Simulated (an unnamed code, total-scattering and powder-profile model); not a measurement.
# What does this PDF say?

The sample is crystalline TiCr3. G(r) = 4πr[ρ(r) − ρ₀] is calculated in real space: each pair gives a Gaussian of variance (Ui + Uj)(1 − δ₂/r² + Qbroad²r²) and weight bi bj/⟨b⟩², damped by exp(−(Qdamp r)²/2) and cut at Qmax. Settings: X-ray weights (bi = Z), Uiso Cr 0.0089, Ti 0.0089 Å², no Qmax cut, Qdamp 0.02 Å⁻¹, Qbroad 0.017 Å⁻¹, δ₂ 0 Å², r up to 8.0 Å.

r (Å), G (Å⁻²) and a bar from the least value:
```
     0.90      -0.90 ##########
     1.00      -0.99 ##########
     1.10      -1.09 ##########
     1.20      -1.19 ##########
     1.30      -1.29 #########
     1.40      -1.39 #########
     1.50      -1.49 #########
     1.60      -1.59 #########
     1.70      -1.69 #########
     1.80      -1.79 #########
     1.90      -1.89 ########
     2.00      -1.98 ########
     2.10      -2.02 ########
     2.20      -1.67 #########
     2.30      -0.13 ###########
     2.40       3.08 #################
     2.50       5.98 ######################
     2.60       5.76 #####################
     2.80       2.58 ################
     2.90       2.99 #################
     3.00       2.18 ###############
     3.10      -0.13 ###########
     3.20      -2.13 ########
     3.30      -3.05 #######
     3.40      -3.35 ######
     3.50      -3.47 ######
     3.60      -3.56 ######
     3.70      -3.59 ######
     3.80      -3.30 ######
     3.90      -2.03 ########
     4.00       0.68 #############
     4.10       3.33 #################
     4.20       3.18 #################
     4.30       0.31 ############
     4.40      -2.48 ########
     4.50      -3.54 ######
     4.60      -2.24 ########
     4.70       2.44 ################
     4.80       8.76 ##########################
     4.90      11.05 ##############################
     5.00       7.48 ########################
     5.10       2.30 ###############
     5.20      -1.49 #########
     5.30      -3.72 #####
     5.40      -4.82 ####
     5.50      -5.17 ###
     5.60      -4.94 ###
     5.70      -4.17 #####
     5.80      -3.32 ######
     5.90      -3.24 ######
     6.00      -3.93 #####
     6.10      -3.97 #####
     6.30       4.40 ###################
     6.40       9.74 ############################
     6.50      10.52 #############################
     6.60       6.46 ######################
     6.70       0.66 #############
     6.80      -3.60 ######
     6.90      -4.73 ####
     7.00      -2.70 #######
     7.10       0.69 #############
     7.20       1.97 ###############
     7.30       0.23 ############
     7.40      -0.80 ##########
     7.50       1.59 ##############
     7.60       4.16 ###################
     7.70       2.42 ################
     7.80      -2.28 ########
     7.90      -5.85 ##
     8.00      -6.99
```

**Question.** Assign the peaks at low r and give the coordination.

| maximum (Å) | G (Å⁻²) | heaviest pairs near it |
| --- | --- | --- |
| 2.54 | 6.3 | Cr–Cr 2.473 to 2.542 Å, 5.3 per Cr on average; Cr–Ti 2.535 to 2.621 Å, 2.7 per Cr on average |
| 4.15 | 3.7 | Cr–Cr 4.139 to 4.194 Å, 7.3 per Cr on average; Cr–Ti 4.103 to 4.167 Å, 3.3 per Cr on average |

Weights bi bj/⟨b⟩² an atom pair: Cr–Cr 1.04, Cr–Ti 0.96, Ti–Ti 0.88.

Further pairs under 3.3 Å, not among the heaviest above: Cr–Ti 2.873 Å, 1.3 per Cr; Cr–Cr 2.929 Å, 2 per Cr; Ti–Ti 2.929 Å, 2 per Ti; Cr–Cr 3.001 Å, 2.7 per Cr.

Some elements scatter nearly alike (Cr and Ti), so their split among the neighbours comes from the model, not from G(r).

Below the shortest distance G follows −4πρ₀r with ρ₀ = 0.0792 Å⁻³, a slope of -0.995 Å⁻³.

The structure:

Space group Immm (no. 71), a = 2.9294 Å, b = 4.1388 Å, c = 8.3334 Å.

| site | atom | x | y | z |
| --- | --- | --- | --- | --- |
| 2b | Cr | 1/2 | 0 | 0 |
| 4i | Cr | 1/2 | 1/2 | 0.7392 |
| 2d | Ti | 0 | 1/2 | 0 |

A made-up structure: cell and coordinates come from a PBE relaxation of a made-up starting structure.

The run (unnamed code, cell relaxation, PBE, spin-polarised, TiCr3, 4 atoms, k-mesh 11×11×11, cutoff 420 eV) took 1.9 min on 4 threads of AMD EPYC 7R13 (Zen 3), shared host.

[Logs are printed without paths, hosts, clocks, repeated set-up lines and the standing remarks that a program may print on its own settings, such as how far it seeks lower states.]

[A formula made up here can match a known compound.]
